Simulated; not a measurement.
**Ge_Ga in GaN (F-43m), charge +1**

Aim: the structure, spin and electronic states of Ge_Ga in GaN (F-43m) with charge +1. The model is a cell of 54 host atoms with 1 Ga taken out and 1 Ge put in.

Method: plane-wave PAW DFT, r2SCAN; relaxation and single points of a defect supercell at fixed charge in a uniform background.

**1. The structure**

The cell holds 54 atoms: 26 Ga, 27 N and 1 Ge. Its edges and angles: a = 9.542 Å, b = 9.542 Å, c = 9.542 Å, α = 60.0°, β = 60.0°, γ = 60.0°. It derives from GaN (space group F-43m). Nearest the centre at fractional (0.333, 0.667, 0.667): Ge35 at 0.00 Å, N30 at 1.95 Å, N18 at 1.95 Å, N34 at 1.95 Å, N36 at 1.95 Å, Ga33 at 3.18 Å, Ga17 at 3.18 Å, Ga29 at 3.18 Å. The cell carries charge +1.

Coordinates:

```xyz
54
Lattice="0.0000 6.7473 6.7473 6.7473 0.0000 6.7473 6.7473 6.7473 0.0000" Properties=species:S:1:pos:R:3 pbc="T T T"
Ga    0.0000    0.0000    0.0000
N     1.1245    1.1245    1.1245
Ga    2.2491    2.2491    0.0000
N     3.3736    3.3736    1.1245
Ga    4.4982    4.4982    0.0000
N     5.6227    5.6227    1.1245
Ga    2.2491    0.0000    2.2491
N     3.3736    1.1245    3.3736
Ga    4.4982    2.2491    2.2491
N     5.6227    3.3736    3.3736
Ga    6.7473    4.4982    2.2491
N     7.8718    5.6227    3.3736
Ga    4.4982    0.0000    4.4982
N     5.6227    1.1245    5.6227
Ga    6.7473    2.2491    4.4982
N     7.8718    3.3736    5.6227
Ga    8.9964    4.4982    4.4982
N    10.1209    5.6227    5.6227
Ga    0.0000    2.2491    2.2491
N     1.1245    3.3736    3.3736
Ga    2.2491    4.4982    2.2491
N     3.3736    5.6227    3.3736
Ga    4.4982    6.7473    2.2491
N     5.6227    7.8718    3.3736
Ga    2.2491    2.2491    4.4982
N     3.3736    3.3736    5.6227
Ga    4.4982    4.4982    4.4982
N     5.6227    5.6227    5.6227
Ga    6.7473    6.7473    4.4982
N     7.8718    7.8718    5.6227
Ga    4.4982    2.2491    6.7473
N     5.6227    3.3736    7.8718
Ga    6.7473    4.4982    6.7473
N     7.8718    5.6227    7.8718
Ge    8.9964    6.7473    6.7473
N    10.1209    7.8718    7.8718
Ga    0.0000    4.4982    4.4982
N     1.1245    5.6227    5.6227
Ga    2.2491    6.7473    4.4982
N     3.3736    7.8718    5.6227
Ga    4.4982    8.9964    4.4982
N     5.6227   10.1209    5.6227
Ga    2.2491    4.4982    6.7473
N     3.3736    5.6227    7.8718
Ga    4.4982    6.7473    6.7473
N     5.6227    7.8718    7.8718
Ga    6.7473    8.9964    6.7473
N     7.8718   10.1209    7.8718
Ga    4.4982    4.4982    8.9964
N     5.6227    5.6227   10.1209
Ga    6.7473    6.7473    8.9964
N     7.8718    7.8718   10.1209
Ga    8.9964    8.9964    8.9964
N    10.1209   10.1209   10.1209
```

Known beforehand: the electronic dielectric constant, 6.00, and the static one, 10.56, computed on the host (DFPT, PBEsol, on the r2SCAN cell), and a cell off the functional's own equilibrium shifts the ionic part.

The cell's shortest repeat is 9.5 Å.

**2. Geometry, r2SCAN**

Each atom starts 0.05 Å or so off its site in a random direction: a symmetric start keeps its symmetry, and would miss off-centre moves and Jahn–Teller distortions. Forces are taken on a 2×2×2 shifted mesh. The cell holds 1 electron fewer than the neutral one, with a uniform background that keeps it neutral on the whole.

Input file qp1.relax/input.yaml:

```yaml
crystal:
  lattice:
    - [0.0, 6.74729083, 6.74729083]
    - [6.74729083, 0.0, 6.74729083]
    - [6.74729083, 6.74729083, 0.0]
  atoms:
    - { symbol: Ga, position: [0.0, 0.0, 0.0] }
    - { symbol: "N", position: [0.08333333, 0.08333333, 0.08333333] }
    - { symbol: Ga, position: [0.0, 0.0, 0.33333333] }
    - { symbol: "N", position: [0.08333333, 0.08333333, 0.41666667] }
    - { symbol: Ga, position: [0.0, 0.0, 0.66666667] }
    - { symbol: "N", position: [0.08333333, 0.08333333, 0.75] }
    - { symbol: Ga, position: [0.0, 0.33333333, 0.0] }
    - { symbol: "N", position: [0.08333333, 0.41666667, 0.08333333] }
    - { symbol: Ga, position: [0.0, 0.33333333, 0.33333333] }
    - { symbol: "N", position: [0.08333333, 0.41666667, 0.41666667] }
    - { symbol: Ga, position: [0.0, 0.33333333, 0.66666667] }
    - { symbol: "N", position: [0.08333333, 0.41666667, 0.75] }
    - { symbol: Ga, position: [0.0, 0.66666667, 0.0] }
    - { symbol: "N", position: [0.08333333, 0.75, 0.08333333] }
    - { symbol: Ga, position: [0.0, 0.66666667, 0.33333333] }
    - { symbol: "N", position: [0.08333333, 0.75, 0.41666667] }
    - { symbol: Ga, position: [0.0, 0.66666667, 0.66666667] }
    - { symbol: "N", position: [0.08333333, 0.75, 0.75] }
    - { symbol: Ga, position: [0.33333333, 0.0, 0.0] }
    - { symbol: "N", position: [0.41666667, 0.08333333, 0.08333333] }
    - { symbol: Ga, position: [0.33333333, 0.0, 0.33333333] }
    - { symbol: "N", position: [0.41666667, 0.08333333, 0.41666667] }
    - { symbol: Ga, position: [0.33333333, 0.0, 0.66666667] }
    - { symbol: "N", position: [0.41666667, 0.08333333, 0.75] }
    - { symbol: Ga, position: [0.33333333, 0.33333333, 0.0] }
    - { symbol: "N", position: [0.41666667, 0.41666667, 0.08333333] }
    - { symbol: Ga, position: [0.33333333, 0.33333333, 0.33333333] }
    - { symbol: "N", position: [0.41666667, 0.41666667, 0.41666667] }
    - { symbol: Ga, position: [0.33333333, 0.33333333, 0.66666667] }
    - { symbol: "N", position: [0.41666667, 0.41666667, 0.75] }
    - { symbol: Ga, position: [0.33333333, 0.66666667, 0.0] }
    - { symbol: "N", position: [0.41666667, 0.75, 0.08333333] }
    - { symbol: Ga, position: [0.33333333, 0.66666667, 0.33333333] }
    - { symbol: "N", position: [0.41666667, 0.75, 0.41666667] }
    - { symbol: Ge, position: [0.33333333, 0.66666667, 0.66666667] }
    - { symbol: "N", position: [0.41666667, 0.75, 0.75] }
    - { symbol: Ga, position: [0.66666667, 0.0, 0.0] }
    - { symbol: "N", position: [0.75, 0.08333333, 0.08333333] }
    - { symbol: Ga, position: [0.66666667, 0.0, 0.33333333] }
    - { symbol: "N", position: [0.75, 0.08333333, 0.41666667] }
    - { symbol: Ga, position: [0.66666667, 0.0, 0.66666667] }
    - { symbol: "N", position: [0.75, 0.08333333, 0.75] }
    - { symbol: Ga, position: [0.66666667, 0.33333333, 0.0] }
    - { symbol: "N", position: [0.75, 0.41666667, 0.08333333] }
    - { symbol: Ga, position: [0.66666667, 0.33333333, 0.33333333] }
    - { symbol: "N", position: [0.75, 0.41666667, 0.41666667] }
    - { symbol: Ga, position: [0.66666667, 0.33333333, 0.66666667] }
    - { symbol: "N", position: [0.75, 0.41666667, 0.75] }
    - { symbol: Ga, position: [0.66666667, 0.66666667, 0.0] }
    - { symbol: "N", position: [0.75, 0.75, 0.08333333] }
    - { symbol: Ga, position: [0.66666667, 0.66666667, 0.33333333] }
    - { symbol: "N", position: [0.75, 0.75, 0.41666667] }
    - { symbol: Ga, position: [0.66666667, 0.66666667, 0.66666667] }
    - { symbol: "N", position: [0.75, 0.75, 0.75] }
  host:
    repeats: [3, 3, 3]
    atoms:
      - { symbol: Ga, position: [0.0, 0.0, 0.0] }
      - { symbol: "N", position: [0.25, 0.25, 0.25] }
total_charge: 1
basis:
  ecutwfc: 500
  xc_grid: 2
hamiltonian:
  xc: r2scan
  pseudopotentials: { kind: paw, paw: { folder: soft_1 } }
kpoints:
  mp_grid: { grid: [2, 2, 2], shift: [0.5, 0.5, 0.5] }
scf:
  occupations: { method: fixed }
  max_iter: 100
output:
  forces: true
  charged_corrections:
    epsilon: 6.0
    static_epsilon: 10.56
    defect_position: [0.333333, 0.666667, 0.666667]
relax:
  f_tol: 0.02
  max_steps: 80
  random_displacement: { amplitude: 0.05, seed: 7186 }
checkpoint:
  write: "../qp1.relax.run"
  compress: false
  write_wavefunctions: true
  write_every: 100000
```

Run with:

```console
$ dft run input.yaml --threads 4 --pin off --max-ram 15073MiB --backend cpu --events-out ev --progress --plain --runs-dir out
```

Numbers of over 12 decimals in the logs are rounded to 6 here.

The log of the run:

```text
[... repeated set-up lines and file paths are left out, and long positions are rounded to six places ...]
Engine: dft, aarch64-unknown-linux-gnu
Pseudopotentials: kind: paw
Pseudopotential: Ga, paw, valence charge 13, recommended cutoff 500 eV (meta_gga), soft_1/Ga.paw
Pseudopotential: N, paw, valence charge 5, recommended cutoff 500 eV (meta_gga), soft_1/N.paw
Pseudopotential: Ge, paw, valence charge 14, recommended cutoff 500 eV (meta_gga), soft_1/Ge.paw
Functional definition: r2SCAN
  parameter k0 = 0.174
  parameter k1 = 0.065
  parameter a1 = 4.9479
  exchange = r2scan_x(k0 = k0, k1 = k1, a1 = a1)
  correlation = r2scan_c
Crystal: 54 atoms, lattice volume = 614.353 Å³
Basis set: ecut = 500 eV, 15593 PW (Γ), exchange–correlation on 144×144×144 points (8 copies of the dense FFT grid, shifted against one another)
Bands: 297, of which v1, the nominal top of the filled ones, is band 243 counted from 1 (242 counted from 0)
Symmetry: 1 space group operations
k-points: 4 of 8 (time reversal used)
Non-local potential: Ga, projectors of the file, l = 0: 2, l = 1: 2, l = 2: 3, l = 3: 1
Non-local potential: N, projectors of the file, l = 0: 2, l = 1: 2, l = 2: 1
Non-local potential: Ge, projectors of the file, l = 0: 2, l = 1: 2, l = 2: 3, l = 3: 1
PAW form: soft (Blöchl's): semilocal exchange-correlation on the pseudo side does not see the compensation charge
PAW frozen core: Ga, regenerated for the run's functional (the file was generated under x = pbe(κ = 0.804, μ = 0.219515), c = pbe(β = 0.066725))
PAW frozen core: N, regenerated for the run's functional (the file was generated under x = pbe(κ = 0.804, μ = 0.219515), c = pbe(β = 0.066725))
PAW frozen core: Ge, regenerated for the run's functional (the file was generated under x = pbe(κ = 0.804, μ = 0.219515), c = pbe(β = 0.066725))
PAW one-centre angular grid: Ga, 590 points (default); XC on 160 Gauss nodes
PAW one-centre angular grid: N, 302 points (default); XC on 160 Gauss nodes
PAW one-centre angular grid: Ge, 590 points (default); XC on 160 Gauss nodes
Initial density: superposition of atomic densities (chi_scale 0.1, normalization cell, long waves kept (reshape's long-wave potential 0.09 eV rms))
Initial wavefunctions: pseudopotential atomic-orbital guess
Functional: x = r2scan, c = r2scan; τ floored in thin density (d = 2e-4 eV/Å³)
SCF iter   1: F=—  HF=-113299.261236 eV  |F-HF|=—  |Δ(HF+E_count)|=         —  Δρ=1.22e-1  dr2=7.32e1  dr2_τ=7.66e0  ethr=3.10e-3  ⟨swp⟩=4.0  Hψ=4064  notcnv=0  defer=197
preconditioner: auto → Resta (q_TF=auto, 2.624 Å⁻¹)  ε∞=4.3  [insulator: Δε(μ)=3.313 eV  Ē_g=18.180 eV  n_scr=168 (ndim 8)  ℏωp=33.0 eV  f_vac=0.000  ε∞_Penn≈4.3]
SCF iter   2: F=—  HF=-113282.801800 eV  |F-HF|=—  |Δ(HF+E_count)|=    1.65e1  Δρ=5.33e-2  dr2=1.02e1  dr2_τ=1.02e0  ethr=3.10e-3  ⟨swp⟩=3.0  Hψ=2274  notcnv=0  defer=208
SCF iter   3: F=—  HF=-113283.340869 eV  |F-HF|=—  |Δ(HF+E_count)|=   5.39e-1  Δρ=1.83e-2  dr2=1.63e0  dr2_τ=1.07e-1  ethr=2.09e-3  ⟨swp⟩=2.0  Hψ=1317  notcnv=0  defer=201
SCF iter   4: F=—  HF=-113283.223297 eV  |F-HF|=—  |Δ(HF+E_count)|=   1.18e-1  Δρ=4.23e-3  dr2=6.52e-2  dr2_τ=2.77e-3  ethr=3.35e-4  ⟨swp⟩=3.8  Hψ=1982  notcnv=0  defer=208
SCF iter   5: F=—  HF=-113283.269392 eV  |F-HF|=—  |Δ(HF+E_count)|=   4.61e-2  Δρ=1.41e-3  dr2=1.15e-2  dr2_τ=9.30e-4  ethr=1.34e-5  ⟨swp⟩=3.0  Hψ=2283  notcnv=0  defer=208
SCF iter   6: F=—  HF=-113283.259841 eV  |F-HF|=—  |Δ(HF+E_count)|=   9.55e-3  Δρ=3.59e-4  dr2=8.47e-4  dr2_τ=4.22e-5  ethr=2.37e-6  ⟨swp⟩=3.0  Hψ=1983  notcnv=0  defer=208
SCF iter   7: F=—  HF=-113283.260130 eV  |F-HF|=—  |Δ(HF+E_count)|=   2.89e-4  Δρ=1.43e-4  dr2=9.38e-5  dr2_τ=1.07e-5  ethr=1.74e-7  ⟨swp⟩=2.0  Hψ=1940  notcnv=0  defer=208
SCF iter   8: F=—  HF=-113283.260154 eV  |F-HF|=—  |Δ(HF+E_count)|=   2.35e-5  Δρ=5.45e-5  dr2=1.38e-5  dr2_τ=6.37e-7  ethr=1.93e-8  ⟨swp⟩=2.0  Hψ=1971  notcnv=0  defer=208
SCF iter   9: F=-113283.260158 eV  HF=-113283.260160 eV  |F-HF|=1.91e-6  |Δ(HF+E_count)|=   5.95e-6  Δρ=2.16e-5  dr2=2.86e-6  dr2_τ=2.74e-7  ethr=2.06e-9  ⟨swp⟩=4.0  Hψ=3436  notcnv=0
SCF 1 converged in 9 iterations: F = -113283.260158 eV  dr2 = 2.86e-6
  greatest PAW one-centre occupation: 0.998 electrons in one spin orbital (limit 2), on the Ge atom at site 34 (counted from 0), in its partial waves of l = 2
relax step   1: F+E_penalty+E_count = -113283.26015761 eV  Δ(F+E_penalty+E_count) = +0.000e0 eV  max|allowed force component| = 2.199e0 eV/Å  Δτ_max = 0.0000 Å  (9 SCF iters, dr2 threshold 1.00e-5 eV, accepted)
[... the SCF cycles and remarks between the steps are left out from here to the last step ...]
relax step   2: F+E_penalty+E_count = -113284.64469810 eV  Δ(F+E_penalty+E_count) = -1.385e0 eV  max|allowed force component| = 1.306e0 eV/Å  Δτ_max = 0.0581 Å  (6 SCF iters, dr2 threshold 1.00e-4 eV, accepted)
relax step   3: F+E_penalty+E_count = -113285.08047561 eV  Δ(F+E_penalty+E_count) = -4.358e-1 eV  max|allowed force component| = 6.579e-2 eV/Å  Δτ_max = 0.0576 Å  (6 SCF iters, dr2 threshold 1.00e-4 eV, accepted)
SCF iter   1: F=—  HF=-113285.081080 eV  |F-HF|=—  |Δ(HF+E_count)|=         —  Δρ=3.92e-4  dr2=5.25e-4  dr2_τ=1.55e-3  ethr=1.44e-6  ⟨swp⟩=4.0  Hψ=2700  notcnv=0  defer=208
SCF iter   2: F=—  HF=-113285.081326 eV  |F-HF|=—  |Δ(HF+E_count)|=   2.47e-4  Δρ=1.93e-4  dr2=1.02e-4  dr2_τ=3.52e-6  ethr=1.08e-7  ⟨swp⟩=2.0  Hψ=2240  notcnv=0  defer=208
SCF iter   3: F=—  HF=-113285.081321 eV  |F-HF|=—  |Δ(HF+E_count)|=   5.51e-6  Δρ=4.05e-5  dr2=6.55e-6  dr2_τ=6.51e-7  ethr=2.11e-8  ⟨swp⟩=2.0  Hψ=1965  notcnv=0  defer=193
SCF iter   4: F=—  HF=-113285.081273 eV  |F-HF|=—  |Δ(HF+E_count)|=   4.72e-5  Δρ=1.45e-5  dr2=1.01e-6  dr2_τ=5.28e-8  ethr=1.35e-9  ⟨swp⟩=2.0  Hψ=1967  notcnv=0  defer=193
SCF iter   5: F=—  HF=-113285.081273 eV  |F-HF|=—  |Δ(HF+E_count)|=   1.20e-7  Δρ=6.04e-6  dr2=2.19e-7  dr2_τ=1.37e-8  ethr=2.08e-10  ⟨swp⟩=2.0  Hψ=1967  notcnv=0  defer=193
SCF iter   6: F=-113285.081273 eV  HF=-113285.081273 eV  |F-HF|=1.88e-9  |Δ(HF+E_count)|=   7.44e-9  Δρ=1.56e-6  dr2=1.60e-8  dr2_τ=1.39e-9  ethr=2.06e-11  ⟨swp⟩=4.0  Hψ=3768  notcnv=0
SCF 4 converged in 6 iterations: F = -113285.081273 eV  dr2 = 1.60e-8
relax step   4: F+E_penalty+E_count = -113285.08127349 eV  Δ(F+E_penalty+E_count) = -7.979e-4 eV  max|allowed force component| = 3.160e-3 eV/Å  Δτ_max = 0.0047 Å  (6 SCF iters, accepted)
NSCF: frozen V_eff on 4 k-points
the band table was solved once a step of the walk had ended and its energy, with any forces and stress, was formed, with the checks that follow a solve (4668 applications of the Hamiltonian). They found nothing against the state; [...]
iter 1 solved again at ethr=3.29e-12 eV; its pass at ethr=3.10e-3 eV (dr2=1.60e-8 eV) is discarded
SCF iter   1: F=—  HF=-113285.081273 eV  |F-HF|=—  |Δ(HF+E_count)|=         —  Δρ=1.56e-6  dr2=1.60e-8  dr2_τ=1.39e-9  ethr=3.29e-12  ⟨swp⟩=2.5  Hψ=4097  notcnv=0
SCF iter   2: F=-113285.081273 eV  HF=-113285.081273 eV  |F-HF|=3.17e-9  |Δ(HF+E_count)|=   3.89e-9  Δρ=9.05e-7  dr2=5.60e-9  dr2_τ=1.87e-10  ethr=3.29e-12  ⟨swp⟩=3.0  Hψ=3147  notcnv=0
SCF 5 converged in 2 iterations: F = -113285.081273 eV  dr2 = 5.60e-9
NSCF: frozen V_eff on 4 k-points
the band table was solved once a step of the walk had ended and its energy, with any forces and stress, was formed, with the checks that follow a solve (3586 applications of the Hamiltonian). They found nothing against the state; [...]
SCF converged after 2 iterations
Free energy (F): -113285.081273 eV
Harris-Foulkes:  -113285.081273 eV  (|F-HF|=3.17e-9)
Internal energy: -113285.081273 eV  (E = F + TS)
E sigma→0 (E₀):  -113285.081273 eV
Fermi energy:    9.395118 eV
--- Per-component energies (eV) ---
  E_band       = -503.643072
  E_kinetic    = 6458.285326
  E_local      = -38814.553296  (includes V_loc(G=0)·N_el)
  E_nonlocal   = -1121.772701
  E_hartree    = 24317.080704
  E_xc         = -3125.417534
  E_vxc        = -3775.819505  (∫ρ·V_xc dr)
  E_paw        = -57838.676329  (= ΣΔE_a)
  E_vpaw       = -12089.855302  (= ΣTr[D̂ρ^β])
  E_aug_tail   = 0.000448  (compensation charges beyond the density's cutoff)
  E_vtau       = 205.910003  (kinetic-family band-sum trace: ∫τ·v_τ [+ j·A + Jᵃ·Aᵃ] dr)
  E_ewald      = -43141.164183
  E_core_change = -18.863709  (= ΣΔE_core)
  E_smearing   = -0.000000  (= −TS)
  E_closure    = 0.000000  (closes the sum)
  E_deformation_potential = 18.115928  (in the stress; not in F)
  Σ components = -113285.081273   (vs F -113285.081273, Δ=0.00e0)
--- Forces (eV/Å), atoms counted from 1 ---
  atom   1  Ga    -0.00041874     0.00012143     0.00003270
  atom   2  N      0.00037058    -0.00062404    -0.00077331
  [... 14 atoms left out ...]
  atom  17  Ga    -0.00027162    -0.00044351    -0.00033333
  atom  18  N      0.00201300    -0.00216608    -0.00318894
  [... 6 atoms left out ...]
  atom  25  Ga     0.00038419     0.00074041    -0.00082761
  [... 3 atoms left out ...]
  atom  29  Ga    -0.00042875     0.00009100    -0.00044502
  atom  30  N     -0.00265418     0.00237134    -0.00276031
  [... 2 atoms left out ...]
  atom  33  Ga    -0.00064094    -0.00017650     0.00013036
  atom  34  N     -0.00268544    -0.00297876     0.00204457
  atom  35  Ge    -0.00040372    -0.00076861    -0.00051145
  atom  36  N      0.00265883     0.00278792     0.00276902
  [... 10 atoms left out ...]
  atom  47  Ga    -0.00052462     0.00068526     0.00015549
  [... 7 atoms left out ...]
  max |Σ_I F_I| component: 5.00e-3 eV/Å
--- Charged-cell corrections in eV (Makov–Payne, q = +1.000 e, ε = 10.560) ---
  F (periodic)     = -113285.081273  (uncorrected; the corrections below are reported, never added to it)
  E_corr1          = +0.231646  (monopole, q²α_M/2εL)
  F Makov-Payne    = -113284.849628  (F + E_corr1; no measured alignment; for a localised charge, not one spread in a band: unchecked)
  no potential alignment in this run, which stands beside a crystal: run the host's input off dft write-host-input, and read the two finished runs by dft place-levels (neither reads a slab, a wire or a sheet, whose cell leaves a vacuum)
--- Band table (eV) ---
  k-point 0: bands = ["-15.4417", "-15.4415", "-15.4415", "-15.3226", [... 289 left out ...] "18.6189", "18.9043", "18.9669", "19.7656"]
  k-point 1: bands = ["-15.4417", "-15.4415", "-15.4415", "-15.3226", [... 289 left out ...] "18.4584", "18.4887", "19.1007", "19.2202"]
  [... further k-points left out ...]
--- Relaxed structure (4 steps of the walk, 4 accepted, 0 SCFs on fresh bases) ---
  F+E_penalty+E_count = -113285.08127349 eV   max|allowed force component| = 3.160e-3 eV/Å
  atoms:
    - { symbol: Ga, position: [-0.000986, 0.001142, 0.000621] }
    - { symbol: N, position: [0.082822, 0.083993, 0.083478] }
    [... 14 atoms left out ...]
    - { symbol: Ga, position: [-0.000650, 0.666011, 0.665505] }
    - { symbol: N, position: [0.090634, 0.748051, 0.747535] }
    [... 6 atoms left out ...]
    - { symbol: Ga, position: [0.331537, 0.333834, 0.002882] }
    [... 3 atoms left out ...]
    - { symbol: Ga, position: [0.331527, 0.333834, 0.665497] }
    - { symbol: N, position: [0.413566, 0.425114, 0.747533] }
    [... 2 atoms left out ...]
    - { symbol: Ga, position: [0.331523, 0.666017, 0.333324] }
    - { symbol: N, position: [0.413567, 0.748050, 0.424603] }
    - { symbol: Ge, position: [0.332836, 0.667314, 0.666803] }
    - { symbol: N, position: [0.413571, 0.748056, 0.747537] }
    [... 10 atoms left out ...]
    - { symbol: Ga, position: [0.668918, 0.333835, 0.665499] }
    [... 7 atoms left out ...]
```

It took 4.2 min on 4 threads of Arm Neoverse V1, shared host; peak memory 5.3 GiB.

Step by step:

```csv
step,energy less that of the first step (eV),largest force component (eV/Å)
1,0.0000,2.1994
2,-1.3845,1.3058
3,-1.8203,0.0658
4,-1.8211,0.0032
```

The atoms that moved most (Å, from the sites as typed, ahead of the random displacement, the mean shift of all atoms taken out):

| atom | dx | dy | dz | length |
| --- | --- | --- | --- | --- |
| N18 | -0.035 | 0.035 | 0.035 | 0.061 |
| N34 | 0.035 | 0.035 | -0.035 | 0.061 |
| N30 | 0.035 | -0.035 | 0.035 | 0.061 |
| N36 | -0.035 | -0.035 | -0.035 | 0.061 |
| Ga29 | -0.010 | -0.018 | -0.010 | 0.022 |
| Ga33 | -0.010 | -0.010 | -0.018 | 0.022 |
| Ga17 | -0.018 | -0.010 | -0.010 | 0.022 |
| Ga13 | 0.010 | 0.018 | -0.010 | 0.022 |

The largest force component ends at 0.0032 eV/Å, within the tolerance of 0.02 eV/Å. The energy fell by 1.82 eV, counted from the randomly displaced start.

Neighbours of Ge35 at the end:

```csv
atom,distance (Å)
N30,1.887
N34,1.887
N18,1.887
N36,1.887
Ga51,3.195
Ga5,3.195
Ga25,3.195
Ga47,3.195
Ga21,3.195
Ga13,3.195
Ga31,3.195
Ga33,3.195
Ga23,3.195
Ga17,3.195
Ga29,3.195
Ga53,3.195
```

(Part 1 of 2 ends here.)

[Logs are printed without paths, hosts, clocks, repeated set-up lines and the standing remarks that a program may print on its own settings, such as how far it seeks lower states.]

[Hosts, paths, dates, database ids (printed as entryN), source tags and the programs' standing remarks are cut or masked in the printed files.]

[A defect's name tells the site on which it was built; relaxed atoms can leave that site.]

[For some hosts the program warned that the k-mesh of the response run may be too coarse for force constants and the static dielectric constant; such warnings are not shown here.]
